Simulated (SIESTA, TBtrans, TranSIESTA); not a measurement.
# Green-function transport: 5 layers of Ir in Fe(110), on the host's in-plane sites, part 4 of 4

How much does the conductance of 5 layers of Ir in Fe(110), on the host's in-plane sites change when one lead's moments are turned? The current runs along the third cell vector; the first and last atoms are layers of the leads.

SIESTA 5.4.2, TranSIESTA 5.4.2 and TBtrans 5.4.2; PBE, numerical atomic orbitals (SZP), PseudoDojo norm-conserving files converted to PSML; Green functions with half-infinite leads (the session's first sound run).

So far, conductance (G₀): step 4 (T(E) at 0 V, case parallel) 0.388.

### Step 6. Self-consistent junction, 0 V, case antiparallel

This step: PBE, numerical atomic orbitals (SZP), PseudoDojo norm-conserving files converted to PSML; open system by non-equilibrium Green functions (TranSIESTA 5.4.2).

System of this step: 5 layers of Ir in Fe(110), on the host's in-plane sites, antiparallel. The cell holds 18 atoms: 13 Fe and 5 Ir. Cell: a = 2.830 Å, b = 2.451 Å, c = 38.808 Å, α = 90.0°, β = 90.0°, γ = 54.7°. Regions: left electrode layer, 4 atoms (4 Fe); scattering region, 10 atoms (5 Fe and 5 Ir); right electrode layer, 4 atoms (4 Fe). The structure's axis is c.

Changed here: antiparallel.

The input, DEV.fdf:

```
SystemLabel DEV
NumberOfAtoms 18
NumberOfSpecies 2
%block ChemicalSpeciesLabel
  1 26 Fe
  2 77 Ir
%endblock ChemicalSpeciesLabel
LatticeConstant 1.0 Ang
%block LatticeVectors
  2.830000 0.000000 0.000000
  1.415000 2.001112 0.000000
  0.000000 0.000000 38.807831
%endblock LatticeVectors
AtomicCoordinatesFormat Ang
%block AtomicCoordinatesAndAtomicSpecies
  0.000000 0.000000 1.000556 1
  1.415000 0.000000 3.001668 1
  0.000000 0.000000 5.002780 1
  1.415000 0.000000 7.003893 1
  0.000000 0.000000 9.005005 1
  1.415000 0.000000 11.006117 1
  0.000000 0.000000 13.286010 2
  1.415000 0.000000 15.844685 2
  0.000000 0.000000 18.403359 2
  1.415000 0.000000 20.962034 2
  0.000000 0.000000 23.520708 2
  1.415000 0.000000 25.800601 1
  0.000000 0.000000 27.801714 1
  1.415000 0.000000 29.802826 1
  0.000000 0.000000 31.803938 1
  1.415000 0.000000 33.805050 1
  0.000000 0.000000 35.806162 1
  1.415000 0.000000 37.807275 1
%endblock AtomicCoordinatesAndAtomicSpecies
%block DM.InitSpin
  1 2.50
  2 2.50
  3 2.50
  4 2.50
  5 2.50
  6 2.50
  12 -2.50
  13 -2.50
  14 -2.50
  15 -2.50
  16 -2.50
  17 -2.50
  18 -2.50
%endblock DM.InitSpin
XC.Functional GGA
XC.Authors PBE
PAO.BasisSize SZP
PAO.EnergyShift 0.01 Ry
PAO.SplitNorm 0.15
Mesh.Cutoff 300 Ry
ElectronicTemperature 300 K
Spin polarized
MaxSCFIterations 200
SCF.MustConverge true
SCF.DM.Tolerance 0.002
SCF.H.Tolerance 0.03 eV
TS.SCF.DM.Tolerance 0.0001
TS.SCF.H.Tolerance 2.205e-04 Ry
SCF.Mixer.Method Pulay
SCF.Mixer.Weight 0.05
SCF.Mixer.History 10
WriteMullikenPop 1
%block kgrid.MonkhorstPack
  10 0 0 0.0
  0 10 0 0.0
  0 0 2 0.0
%endblock kgrid.MonkhorstPack
%block TS.Elecs
  Left
  Right
%endblock TS.Elecs
%block TS.Elec.Left
  HS ELEC.TSHS
  DM-init bulk
  chemical-potential Left
  semi-inf-direction -A3
  electrode-position 1
  bulk true
  Eta 0.0001 eV
  Out-of-core true
  tbt.Out-of-core false
%endblock TS.Elec.Left
%block TS.Elec.Right
  HS ELECR.TSHS
  DM-init bulk
  chemical-potential Right
  semi-inf-direction +A3
  electrode-position end -1
  bulk true
  Eta 0.0001 eV
  Out-of-core true
  tbt.Out-of-core false
%endblock TS.Elec.Right
%block TS.ChemPots
  Left
  Right
%endblock TS.ChemPots
%block TS.ChemPot.Left
  mu V/2
  contour.eq
    begin
      C-Left
      T-Left
    end
%endblock TS.ChemPot.Left
%block TS.Contour.C-Left
  part circle
  from -120.0 eV + V/2 to -10 kT + V/2
  points 40
  method g-legendre
%endblock TS.Contour.C-Left
%block TS.Contour.T-Left
  part tail
  from prev to inf
  points 10
  method g-fermi
%endblock TS.Contour.T-Left
%block TS.ChemPot.Right
  mu -V/2
  contour.eq
    begin
      C-Right
      T-Right
    end
%endblock TS.ChemPot.Right
%block TS.Contour.C-Right
  part circle
  from -120.0 eV - V/2 to -10 kT - V/2
  points 40
  method g-legendre
%endblock TS.Contour.C-Right
%block TS.Contour.T-Right
  part tail
  from prev to inf
  points 10
  method g-fermi
%endblock TS.Contour.T-Right
TS.Elecs.Neglect.Principal true
TS.Contours.Eq.Pole 2.5 eV
%block TS.Contours.nEq
  neq
%endblock TS.Contours.nEq
%block TS.Contour.nEq.neq
  part line
  from -|V|/2 - 5 kT to |V|/2 + 5 kT
  delta 0.02 eV
  method mid-rule
%endblock TS.Contour.nEq.neq
Diag.ParallelOverK true
SaveElectrostaticPotential true
DM.UseSaveDM true
SolutionMethod transiesta
TS.Voltage 0 eV
TS.SCF.dQ.Converge false
TS.Contours.nEq.Eta 0.005 eV
```

Started as:

```bash
$ OMP_NUM_THREADS=1 mpirun -n 4 siesta DEV.fdf > antiparallel.scf0.out
```

The log of the run:

```text
[...]
initatomlists: Number of atoms, orbitals, and projectors:     18   234   394
siesta: k-grid: Number of k-points = 116
ts: Voltage                                         =    0.0000 Volts
Attempting to read DM, EDM from TSDE file... Failed...
Attempting to read DM from file... Failed...
InitMesh: MESH = 30 x 24 x 432 = 311040
[...]
iscf     Eharris(eV)        E_KS(eV)     FreeEng(eV)     dDmax    Ef(eV) dHmax(eV)
[...]
ts-scf:   37   -71047.186881   -71047.188152   -71047.188152  0.000112 -4.263704  0.001164
[...]
ts-scf:   39   -71047.186502   -71047.186640   -71047.186640  0.000141 -4.263704  0.001347
ts-q:   164.810    63.783     0.214    63.783     0.218  0.240E-01 -0.214E+01
ts-scf:   40   -71047.186743   -71047.186690   -71047.186690  0.000058 -4.263704  0.001330
[...]
SCF Convergence by DM+H criterion
max |DM_out - DM_in|         :     0.0000577820
max |H_out - H_in|      (eV) :     0.0013302621
     Q(TS) - Q(dev)          :     0.0239546937
SCF cycle converged after 40 iterations
Total charge                  [Q]  :    145.44212    147.58183    293.02395
Excess charge                [dQ]  :  2.39547E-02
siesta:         Total =  -59971.369122
siesta:         Fermi =      -4.263704
Job completed
```

Run time: 7.1 min. Hardware: 4 MPI ranks of Intel Xeon at 2.60GHz (Ice Lake), shared host; peak memory 0.99 GiB.

Numbers from this step:

```yaml
orbitals: 234
excess_charge_of_the_open_region: 0.024 e
```

Mulliken moment by atom:

```
atom  Mulliken moment (μB)
 Fe1                  2.14
 Fe2                  2.14
 Fe3                  2.14
 Fe4                  2.15
 Fe5                  2.24
 Fe6                  2.67
 Ir7                  0.14
 Ir8                 -0.08
 Ir9                  0.00
Ir10                  0.08
Ir11                 -0.14
Fe12                 -2.67
Fe13                 -2.22
Fe14                 -2.17
Fe15                 -2.14
Fe16                 -2.14
Fe17                 -2.14
Fe18                 -2.14
```

The open region is not held to a fixed charge; it ends 0.024 electron over neutrality, which is small. The largest force on an atom between the electrode layers and over 3 Å from them is 1.3 eV/Å, so this geometry lies well off its minimum at this level.

### Step 7. T(E) at 0 V, case antiparallel

This step: PBE, numerical atomic orbitals (SZP), PseudoDojo norm-conserving files converted to PSML; open system by non-equilibrium Green functions (TBtrans 5.4.2).

The input, TBT.fdf:

```
TS.Voltage 0 eV
%block TBT.k
  18 0 0 0.0
  0 20 0 0.0
  0 0 1 0.0
%endblock TBT.k
%block TBT.Contour.line
  from -1.02 eV to 1.02 eV
  delta 0.04 eV
  method mid-rule
%endblock TBT.Contour.line
TBT.T.Bulk true
TBT.DOS.Gf true
TBT.T.Eig 0
TBT.Elecs.Eta 0.0001 eV
%include DEV.fdf
```

Started as:

```bash
$ OMP_NUM_THREADS=1 mpirun -n 4 tbtrans TBT.fdf > antiparallel.tbt0.out
```

The log of the run:

```text
[set-up: chosen lines alone; mixer, timer, moment and ruler lines and repeats of a warning are left out throughout]
                           *  WELCOME TO TBtrans  *
reinit: Reading from file TBT.fdf
reinit: System Label: DEV
tbt: Number of transport k-points = 182
tbt: Electronic temperature (reference)             =  300.0000 K
tbt: No applied bias
tbt:           >> Electrodes <<
tbt: >> Left
tbt:   Chemical shift                               =    0.000000 eV
tbt:   Electronic temperature                       =  300.000000 K
[...]
Left principal cell is perfect!
 Right principal cell is perfect!
Region (10): [A]-device
  [ 5 -- 14 ]
  [ 1 -- 4 ]
  [ 5 -- 7 ]
  [ 15 -- 18 ]
  [ 12 -- 14 ]
Region (5): [TRI] device region
tbt: [memory] sum of electrode and sparse: 5.206 MB
tbt: Estimated file size of DEV.TBT_UP.nc: 8.402 MB
[...]
Currents (ensure entire Fermi function window):
Left -> Right, V [V] / I [A]:  0.00000     V /  0.00000     A
Left -> Right, V [V] / P [W]:  0.00000     V /  0.00000     W
[...]
tbt: Estimated file size of DEV.TBT_DN.nc: 8.402 MB
[...]
Currents (ensure entire Fermi function window):
Left -> Right, V [V] / I [A]:  0.00000     V /  0.00000     A
Left -> Right, V [V] / P [W]:  0.00000     V /  0.00000     W
```

Run time: 61 s. Hardware: 4 MPI ranks; peak memory 0.28 GiB.

This step gave:

```
transmission of spin up   : 0.1308
transmission of spin down : 0.1302
conductance               : 0.1306 G₀
conductance per area      : 1.79e14 S/m²
```

Each spin. Table of transmission by energy, zero at the Fermi level:

```
energy (eV)     up   down
     -1.000  0.328  0.327
     -0.960  0.350  0.350
     -0.880  0.384  0.381
     -0.840  0.390  0.382
     -0.800  0.384  0.379
     -0.720  0.371  0.369
     -0.680  0.360  0.356
     -0.640  0.344  0.341
     -0.560  0.343  0.341
     -0.520  0.328  0.327
     -0.440  0.268  0.265
     -0.400  0.259  0.255
     -0.360  0.245  0.245
     -0.280  0.216  0.219
     -0.240  0.183  0.189
     -0.200  0.156  0.157
     -0.120  0.132  0.133
     -0.080  0.122  0.124
     -0.040  0.123  0.125
      0.000  0.131  0.130
      0.040  0.137  0.138
      0.080  0.138  0.139
      0.120  0.130  0.130
      0.200  0.107  0.108
      0.240  0.113  0.113
      0.280  0.124  0.124
      0.360  0.148  0.148
      0.400  0.145  0.146
      0.440  0.147  0.147
      0.520  0.141  0.141
      0.560  0.160  0.161
      0.640  0.148  0.148
      0.680  0.162  0.164
      0.720  0.188  0.190
      0.800  0.217  0.219
      0.840  0.225  0.226
      0.880  0.234  0.236
      0.960  0.253  0.256
      1.000  0.260  0.263
```

The conductance is 0.131 G0, 0.34 times that of the case parallel. Per area that is a resistance of 0.00560 Ω µm².

### Step 8. Magnetoresistance

This step: magnetoresistance from the two alignments (SIESTA post-processed).

The two alignments give the magnetoresistance, (G parallel − G antiparallel) / G antiparallel.

This step gave:

```yaml
conductance_parallel: 0.3883 G₀
conductance_antiparallel: 0.1306 G₀
magnetoresistance: 197.3 %
```

### Step 9. Outcome

```yaml
conductance_parallel: 0.388 G₀
conductance_antiparallel: 0.131 G₀
magnetoresistance: 197 %
```

In words: Turning one lead's moments takes the conductance from 0.388 to 0.131 G0, a magnetoresistance of (0.3883 − 0.1306) / 0.1306 = 197 %. In the case parallel the junction passes 44 % of what the lead's channels allow. Its spin polarisation (up − down)/(up + down) at the Fermi level is 49 %, and it runs from 48 to 55 % within 0.08 eV. The geometry stands as built, unrelaxed; at zero bias the first case bears forces up to 1.3 eV/Å on atoms away from the electrode layers. The transverse mesh and the energy step were not refined, so the conductance is not shown to be converged. TranSIESTA warns that the electrodes have fewer than the 20 k-points along the current that it recommends. The film keeps the host's in-plane lattice and layer stacking, a strained phase that need not be stable. bcc stacking is not the stable structure of Ir, so the film is a hypothetical or metastable phase. Moments are collinear throughout. Spin-orbit coupling is left out. Of the session's 8 records, 1 is not shown: repeated electrode runs and relaxations, cycles of the same form as earlier ones, some side tests of settings, or summaries that rest on unsound runs.

[Logs are printed without paths, hosts, clocks, repeated set-up lines and the standing remarks that a program may print on its own settings, such as how far it seeks lower states.]

[Hosts, paths, dates, database ids (printed as entryN), source tags and the programs' standing remarks are cut or masked in the printed files.]

[The hand estimate by Mott's formula is printed only where it lies within 25 % of the full integral.]
